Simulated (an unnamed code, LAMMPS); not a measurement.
# Molecular dynamics of amorphous Zn24Cd12Se15S21 (72 atoms), part 3 of 3

Aim: follow amorphous Zn24Cd12Se15S21 (72 atoms) for a short time with forces from DFT, then look at structure and electrons in the last frame.

unnamed code; Kohn-Sham DFT, PBE, PAW (set soft_2, large core), plane waves.

The cell: 24 Zn, 12 Cd, 15 Se and 21 S. The quench rate of 500 K/ps far exceeds what a furnace or splat quench reaches. The network of bonds at the start is that of the classical potential that made the cell. Only the Γ point is sampled, in a cell whose shortest periodic width is 12 Å.

So far. Step 3 (Dynamics at 900 K): Over the second half of 130 fs the temperature averages 967 K with swings of 44 K r.m.s. The conserved energy stays within 0.19 meV/atom, peak to peak. From first frame to last Zn has the largest mean square displacement, 0.39 Å² at the end; the farthest move is 1.13 Å. The count of bonds goes from 137 in the first frame to 133 in the last, by one set of cutoffs: 9 pairs passed out of them and 5 came within. The run spans 0.13 ps, too short for its means to be equilibrium values.

### 5. Single point at the last frame

The last frame is solved again with fuller output, to read the electronic structure of a thermally displaced geometry.

The input, input.yaml:

```yaml
crystal:
  lattice:
    - [11.8708, 0.0, 0.0]
    - [0.0, 11.8708, 0.0]
    - [0.0, 0.0, 11.8708]
  atoms:
    - { symbol: Zn, position: [0.74097, 0.11068, 0.15554] }
    - { symbol: Zn, position: [0.79326, 0.8736, 0.0411] }
    - { symbol: Zn, position: [0.18706, 0.28088, 0.88342] }
    - { symbol: Zn, position: [0.98876, 0.57513, 0.47868] }
    - { symbol: Zn, position: [0.44062, 0.134, 0.37084] }
    - { symbol: Zn, position: [0.27771, 0.74475, 0.09867] }
    - { symbol: Zn, position: [0.96997, 0.25551, 0.89578] }
    - { symbol: Zn, position: [0.84791, 0.39966, 0.27004] }
    - { symbol: Zn, position: [0.96281, 0.81679, 0.53519] }
    - { symbol: Zn, position: [0.0972, 0.08691, 0.60981] }
    - { symbol: Zn, position: [0.66606, 0.513, 0.52064] }
    - { symbol: Zn, position: [0.3114, 0.5081, 0.87945] }
    - { symbol: Zn, position: [0.47293, 0.85612, 0.31498] }
    - { symbol: Zn, position: [0.32495, 0.05708, 0.08658] }
    - { symbol: Zn, position: [0.73081, 0.70142, 0.30883] }
    - { symbol: Zn, position: [0.90137, 0.07159, 0.36548] }
    - { symbol: Zn, position: [0.58787, 0.59131, 0.04116] }
    - { symbol: Zn, position: [0.0869, 0.90333, 0.28049] }
    - { symbol: Zn, position: [0.03989, 0.02097, 0.0849] }
    - { symbol: Zn, position: [0.90236, 0.31064, 0.56015] }
    - { symbol: Zn, position: [0.39926, 0.58341, 0.33552] }
    - { symbol: Zn, position: [0.57731, 0.90544, 0.05226] }
    - { symbol: Zn, position: [0.37679, 0.35304, 0.14437] }
    - { symbol: Zn, position: [0.42778, 0.31917, 0.62535] }
    - { symbol: Cd, position: [0.11619, 0.27485, 0.30921] }
    - { symbol: Cd, position: [0.62469, 0.89989, 0.54183] }
    - { symbol: Cd, position: [0.60744, 0.24896, 0.45036] }
    - { symbol: Cd, position: [0.21443, 0.53922, 0.61289] }
    - { symbol: Cd, position: [0.0868, 0.61631, 0.20028] }
    - { symbol: Cd, position: [0.90158, 0.47861, 0.89365] }
    - { symbol: Cd, position: [0.34906, 0.83912, 0.64285] }
    - { symbol: Cd, position: [0.40718, 0.05369, 0.76402] }
    - { symbol: Cd, position: [0.73007, 0.70288, 0.75802] }
    - { symbol: Cd, position: [0.63749, 0.32171, 0.83615] }
    - { symbol: Cd, position: [0.78557, 0.0737, 0.76734] }
    - { symbol: Cd, position: [0.12131, 0.73624, 0.818] }
    - { symbol: Se, position: [0.77164, 0.41942, 0.6688] }
    - { symbol: Se, position: [0.38159, 0.30481, 0.94954] }
    - { symbol: Se, position: [0.43117, 0.68787, 0.82775] }
    - { symbol: Se, position: [0.12652, 0.47919, 0.81919] }
    - { symbol: Se, position: [0.95255, 0.67089, 0.68397] }
    - { symbol: Se, position: [0.09068, 0.71776, 0.3925] }
    - { symbol: Se, position: [0.01842, 0.42983, 0.14633] }
    - { symbol: Se, position: [0.2888, 0.19266, 0.23758] }
    - { symbol: Se, position: [0.58695, 0.14566, 0.66414] }
    - { symbol: Se, position: [0.828, 0.96032, 0.53425] }
    - { symbol: Se, position: [0.87464, 0.87317, 0.22728] }
    - { symbol: Se, position: [0.14896, 0.0674, 0.93468] }
    - { symbol: Se, position: [0.4533, 0.46422, 0.75665] }
    - { symbol: Se, position: [0.77819, 0.62944, 0.99111] }
    - { symbol: Se, position: [0.13729, 0.89799, 0.66851] }
    - { symbol: S, position: [0.36254, 0.64628, 0.52003] }
    - { symbol: S, position: [0.61519, 0.69794, 0.59508] }
    - { symbol: S, position: [0.47148, 0.74487, 0.00702] }
    - { symbol: S, position: [0.57328, 0.01822, 0.21723] }
    - { symbol: S, position: [0.9473, 0.18634, 0.70814] }
    - { symbol: S, position: [0.67821, 0.32263, 0.03798] }
    - { symbol: S, position: [0.79687, 0.23477, 0.37184] }
    - { symbol: S, position: [0.29825, 0.89681, 0.21844] }
    - { symbol: S, position: [0.0937, 0.06116, 0.41296] }
    - { symbol: S, position: [0.80769, 0.55044, 0.39742] }
    - { symbol: S, position: [0.51494, 0.41968, 0.46022] }
    - { symbol: S, position: [0.43857, 0.96827, 0.47463] }
    - { symbol: S, position: [0.73193, 0.91045, 0.87752] }
    - { symbol: S, position: [0.46744, 0.04609, 0.98372] }
    - { symbol: S, position: [0.30784, 0.54589, 0.15343] }
    - { symbol: S, position: [0.25538, 0.18739, 0.67496] }
    - { symbol: S, position: [0.58854, 0.41968, 0.14371] }
    - { symbol: S, position: [0.5437, 0.69996, 0.26203] }
    - { symbol: S, position: [0.08309, 0.39565, 0.49394] }
    - { symbol: S, position: [0.09706, 0.78276, 0.03127] }
    - { symbol: S, position: [0.91092, 0.15494, 0.08886] }
kpoints:
  mp_grid: { grid: [1, 1, 1] }
hamiltonian:
  xc: pbe
  pseudopotentials: { kind: paw, core: large }
scf:
  occupations: { method: gaussian, width: 0.05 }
output:
  forces: true
  stress: true
  populations: true
  dos:
    method: { smearing: { sigma: 0.15 } }
    de: 0.1
    projected: { site_lists: { Cd: [Cd], S: [S], Se: [Se], Zn: [Zn] } }
  eigenvalues: true
  write_density: true
  write_potential: true
  volumetric_format: npy
  elf: true
```

Started as:

```bash
$ dft run input.yaml --threads 4 --pin off --max-ram 8192MiB --backend cpu --events-out ev --progress --plain --runs-dir out
```

Numbers of over 12 decimals in the logs are rounded to 6 here.

What it wrote:

```text
[...]
Crystal: 72 atoms, lattice volume = 1672.784 Å³
Basis set: ecut = 420 eV, 32675 PW (Γ), exchange–correlation on 160×160×160 points (8 copies of the dense FFT grid, shifted against one another)
Bands: 447, of which v1, the nominal top of the filled ones, is band 372 counted from 1 (371 counted from 0)
Symmetry: 1 space group operations
[...]
k-points: 1
[...]
SCF iter   1: F=—  HF=-236355.439380 eV  |F-HF|=—  |Δ(HF+E_count)|=         —  Δρ=3.45e-2  dr2=3.07e1  ethr=3.10e-3  ⟨swp⟩=8.0  Hψ=1857  notcnv=0  defer=37
[...]
SCF iter  17: F=-236348.563790 eV  HF=-236348.563790 eV  |F-HF|=2.90e-8  |Δ(HF+E_count)|=   6.34e-9  Δρ=1.13e-6  dr2=4.17e-8  ethr=1.34e-11  ⟨swp⟩=19.0  Hψ=4134  notcnv=0
SCF 1 converged in 17 iterations: F = -236348.563790 eV  dr2 = 4.17e-8
[...]
SCF converged after 17 iterations
Free energy (F): -236348.563790 eV
[...]
Internal energy: -236348.553972 eV  (E = F + TS)
E sigma→0 (E₀):  -236348.558881 eV
Entropy (-TS):   -0.009817 eV (-0.136 meV/atom)
Fermi energy:    6.992073 eV
[...]
--- Forces (eV/Å), atoms counted from 1 ---
  atom   1  Zn    -0.88597723    -0.08117967     0.33078078
  atom   2  Zn     1.02807711    -0.69621796     1.10803409
  atom   3  Zn     0.87165989    -0.72364319    -0.30333466
  atom   4  Zn    -0.55141201    -0.96021075     0.64847215
  atom   5  Zn    -0.08666424    -0.08905166    -0.52520485
  atom   6  Zn     0.37092719     0.14982379    -0.11047246
  atom   7  Zn    -0.13380798    -0.14605729     0.43655385
  atom   8  Zn     0.63180603     0.09147588    -0.23363610
  atom   9  Zn     0.61084576    -0.22938495     0.56947164
  atom  10  Zn     0.21411654     0.41035294     0.38131663
  atom  11  Zn    -0.29658758     0.65178435     0.81412518
  atom  12  Zn     0.18808092    -0.34265456     1.27575388
  atom  13  Zn    -0.88430592     1.69192524     0.41081195
  atom  14  Zn    -1.80481264    -0.36044333     0.57594056
[...]
atom  71  S      0.30856219    -0.42851129    -0.09579164
  atom  72  S     -0.52843058     0.32669871    -0.11050154
  max |Σ_I F_I| component: 3.63e-5 eV/Å
--- Stress (GPa, compression-positive) ---
        2.086129       0.189490      -0.403328
        0.189490       2.022436       0.348051
       -0.403328       0.348051       0.498053
  P = ⅓ Tr σ = 1.5355 GPa (15.355 kbar)
--- Band table (eV) ---
[...]
--- Löwdin populations: 72 sites ---
  site symbol       q [e]
     0     Zn     10.8593
     1     Zn     10.8635
     2     Zn     10.8712
[...]
71      S      6.9859
  spilling = 0.010495 (of n_electrons = 744.000000)
```

Elapsed: 49 s, on 4 threads of Arm Neoverse V1, shared host; peak memory 2.4 GiB; 3.1 min of CPU time.

Read from the output:

```yaml
free_energy: -236348.5638 eV
free_energy_per_atom: -3282.6189 eV/atom
scf_cycles: 17
pressure: 1.536 GPa
r_m_s_force_component: 0.6507 eV/Å
longest_force: 3.008 eV/Å
fermi_energy: 6.992 eV
levels_partly_filled_by_over_2_per_cent: 2
spilling_of_the_projection: 0.0105
```

Neighbours are counted within 3.02 Å (Zn-S), 3.08 Å (Zn-Se), 2.37 Å (S-S), 2.54 Å (S-Se), 3.18 Å (S-Cd), 3.23 Å (Se-Cd), the cutoffs taken from the dynamics.

Length of the force by element and coordination:

```
element  coordination  atoms  mean length of the force (eV/Å)  spread  least   most
     Cd           all     12                            0.948   0.461  0.221   1.81
     Cd             3      5                            0.787   0.515  0.221   1.65
     Cd             4      7                             1.06   0.379  0.622   1.81
      S           all     21                             1.12   0.606  0.396   3.01
      S             3      6                             1.26   0.915  0.396   3.01
      S             4     15                             1.06   0.411  0.537   2.15
     Se           all     15                             1.01   0.585  0.347   2.36
     Se             3      5                             1.44   0.664  0.697   2.36
     Se             4      8                            0.860   0.413  0.347   1.71
     Se             5      2                            0.531  0.0015  0.530  0.533
     Zn           all     24                            0.887   0.451  0.351   1.95
     Zn             2      1                            0.479       0  0.479  0.479
     Zn             3      6                            0.847   0.397  0.473   1.66
     Zn             4     17                            0.925   0.468  0.351   1.95
```

States in the cell by windows of 1 eV, zero at the Fermi level; the larger projections on atomic orbitals stand beside the total:

```
from (eV)  to (eV)  total   Zn d   S p  Cd d  Se p  Zn s
      -10       -9   37.3    0.6   0.9  34.6   0.6   0.2
       -9       -8   98.1   14.7   1.9  78.9   1.1   0.4
       -8       -7  209.5  197.3   5.1   1.4   2.6   1.1
       -7       -6   21.8   15.3   2.7   0.2   1.2   1.5
       -6       -5   34.7    3.5  12.8   0.6   7.3   6.5
       -5       -4   33.9    1.8  14.6   0.5   9.3   2.8
       -4       -3   40.5    1.6  20.3   0.4  13.2   1.4
       -3       -2   52.3    1.7  26.7   0.6  18.8   1.0
       -2       -1   37.6    0.9  16.7   0.4  16.3   0.8
       -1        0   10.6    0.2   3.4   0.1   4.4   0.9
        0        1   13.2    0.1   2.6   0.1   2.3   2.8
        1        2   28.5    0.1   4.6   0.1   3.7   7.2
        2        3   29.1    0.1   3.8   0.0   2.7   5.5
        3        4   31.5    0.1   2.6   0.0   1.6   4.1
```

Between -26 and -10 eV lie 72 more states.

The stored curve holds about 648 of the 744 electrons; the rest, give or take the few that broadening carries across the Fermi level, lie in deeper levels below its range.

The levels nearest the highest filled one (over half full), pooled over k-points and spins:

```
level less the highest filled one (eV)  occupation
                                 -1.02           2
                                -0.764           2
                                -0.751           2
                                -0.634           2
                                -0.320           2
                                     0        1.94
                                 0.132       0.061
                                 0.376           0
                                  0.44           0
                                 0.626           0
                                 0.869           0
                                 0.998           0
```

Electrostatic potential energy in the ac plane at fractional y = 0.057, with atoms of Zn and Cd and Se and S within 0.2 Å of it. With pseudopotentials it is smooth inside the atoms' cores, unlike the true potential.

Ten even steps from '0' (-31 eV) to '9' (11 eV), each cell a mean:
```
997200068999850102899999999999999
996000048999974236999999999999999
998400279999998889999999999999999
999877899998766899999998765689999
999999999985322479999997422358999
999999999984201368999986311248999
999999999985323478989997433468999
986668999998766889888898876789999
851015899999999999888999999999999
841014899999999999999999999999999
975357999999999999999999998889999
988789999999998999999999998889999
973247999999988899999999999988899
720104899999987889999999999864468
730005999999876689999999999610016
875468999999876789999999998610016
999999999999998898889999999864468
999999999999999986335899999988889
999999999999999984002788778999999
888999999888899996224774336899999
534789997422489999888874236899987
101489986100168999999987668999885
212589997200266568999999999999986
766765788755751004899999999999998
```
Columns run along a (11.9 Å; values clipped at the 3rd and 97th percentile), rows up along c (11.9 Å). Atoms in or near the plane, at fractional coordinates: Zn at (0.32, 0.09), Zn at (0.90, 0.37), Cd at (0.41, 0.76), Cd at (0.79, 0.77), Se at (0.15, 0.93), S at (0.09, 0.41), S at (0.47, 0.98).

ELF in the ac plane at fractional y = 0.057, with atoms of Zn and Cd and Se and S within 0.2 Å of it. It is the smooth field of the valence electrons, not physical close to the nuclei.

Values, 13 rows by 16 columns, each cell a mean:
```
0.44 0.74 0.19 0.76 0.42 0.23 0.72 0.52 0.80 0.44 0.04 0.08 0.07 0.05 0.10 0.09
0.40 0.81 0.66 0.80 0.28 0.12 0.34 0.50 0.41 0.08 0.06 0.19 0.19 0.14 0.06 0.03
0.05 0.21 0.31 0.18 0.09 0.28 0.59 0.37 0.14 0.12 0.11 0.25 0.57 0.41 0.16 0.10
0.15 0.11 0.10 0.10 0.21 0.26 0.55 0.35 0.39 0.64 0.42 0.23 0.49 0.34 0.20 0.31
0.17 0.09 0.14 0.17 0.23 0.14 0.13 0.15 0.59 0.80 0.62 0.16 0.15 0.20 0.12 0.17
0.16 0.11 0.15 0.11 0.05 0.06 0.22 0.22 0.16 0.30 0.21 0.09 0.50 0.73 0.42 0.07
0.56 0.69 0.62 0.23 0.02 0.27 0.68 0.69 0.30 0.06 0.04 0.10 0.49 0.67 0.38 0.15
0.77 0.32 0.78 0.54 0.02 0.17 0.37 0.38 0.22 0.06 0.02 0.03 0.16 0.20 0.10 0.22
0.54 0.69 0.69 0.22 0.04 0.09 0.14 0.15 0.23 0.34 0.24 0.05 0.09 0.14 0.05 0.14
0.12 0.16 0.09 0.04 0.12 0.11 0.07 0.30 0.77 0.76 0.72 0.23 0.11 0.13 0.12 0.11
0.17 0.14 0.06 0.09 0.17 0.15 0.09 0.37 0.86 0.76 0.64 0.18 0.16 0.16 0.18 0.22
0.10 0.15 0.21 0.16 0.11 0.03 0.20 0.28 0.30 0.37 0.26 0.16 0.18 0.35 0.58 0.39
0.16 0.38 0.67 0.55 0.17 0.14 0.59 0.61 0.73 0.33 0.05 0.07 0.11 0.32 0.57 0.32
```
Columns run along a (11.9 Å), rows up along c (11.9 Å). Atoms in or near the plane, at fractional coordinates: Zn at (0.32, 0.09), Zn at (0.90, 0.37), Cd at (0.41, 0.76), Cd at (0.79, 0.77), Se at (0.15, 0.93), S at (0.09, 0.41), S at (0.47, 0.98).

A closer look about Se45, which has 5 bonded neighbours where the commonest count for Se is 4: 12 atoms, nearest first, numbered in the order of the input, with positions taken from that point.

```
atom      x      y      z  distance (Å)  bonds     Fx     Fy  Fz (eV/Å)
Se45   0.00   0.00   0.00          0.00      5   0.32   0.17       0.39
Cd32  -2.13  -1.09   1.19          2.67      3  -0.35   0.35       0.93
Cd35   2.36  -0.85   1.23          2.79      4  -0.21   0.06      -0.58
Cd27   0.24   1.23  -2.54          2.83      3   0.45  -1.59      -0.04
Zn24  -1.89   2.06  -0.46          2.83      4  -0.57  -0.55      -0.18
Cd34   0.60   2.09   2.04          2.98      4  -0.68   0.14      -1.06
Cd26   0.45  -2.92  -1.45          3.29      3  -0.16   0.00      -0.15
 S63  -1.76  -2.11  -2.25          3.55      4  -0.08  -0.69       0.46
 Zn5  -1.74  -0.14  -3.48          3.89      3  -0.09  -0.09      -0.53
Se37   2.19   3.25   0.06          3.92      4  -0.12   0.03       0.60
Se46   2.86  -2.20  -1.54          3.93      4   0.21   0.64      -0.15
 S67  -3.94   0.50   0.13          3.97      4   0.87   0.70       0.20
```

The column of bonds counts only the pairs Zn-S within 3.02 Å, Zn-Se within 3.08 Å, S-S within 2.37 Å, S-Se within 2.54 Å, S-Cd within 3.18 Å, Se-Cd within 3.23 Å; other neighbours, such as metal atoms beside each other in a compound, aren't counted, and periodic images can show an atom twice.

### 6. Summary of results

- mean temperature, second half: 966.6 K
- temperature swing, second half: 43.56 K
- slope of the conserved energy against time, by least squares: -0.1765 meV/atom/ps
- free energy per atom: -3282.6189 eV/atom
- pressure: 1.536 GPa
- r.m.s. force component: 0.6507 eV/Å
- wall time of the 2 DFT runs: 22 min

Over the second half of 130 fs the temperature averages 967 K with swings of 44 K r.m.s. The conserved energy stays within 0.19 meV/atom, peak to peak. The count of bonds goes from 137 in the first frame to 133 in the last, by one set of cutoffs: 9 pairs passed out of them and 5 came within. The run spans 0.13 ps, too short for its means to be equilibrium values. Counting bonds as in the table, 58 % of Cd atoms have 4, 71 % of S atoms have 4, 53 % of Se atoms have 4 and 71 % of Zn atoms have 4 bonded neighbours. Counting bands leaves a spacing of only 0.13 eV (at Γ alone), which the smearing bridges: 2 levels are partly filled by over 2 %, so a gap, if any, is small at this level.

Caveats: The network of bonds at the start is that of the classical potential that made the cell; in DFT 9 of its 137 bonded pairs passed out of the cutoffs and 5 came within them. The pressure of 1.5 GPa is that of one thermal frame at a volume set beforehand, without the kinetic term.

[Logs are printed without paths, hosts, clocks, repeated set-up lines and the standing remarks that a program may print on its own settings, such as how far it seeks lower states.]

[Hosts, paths, dates, database ids (printed as entryN), source tags and the programs' standing remarks are cut or masked in the printed files.]
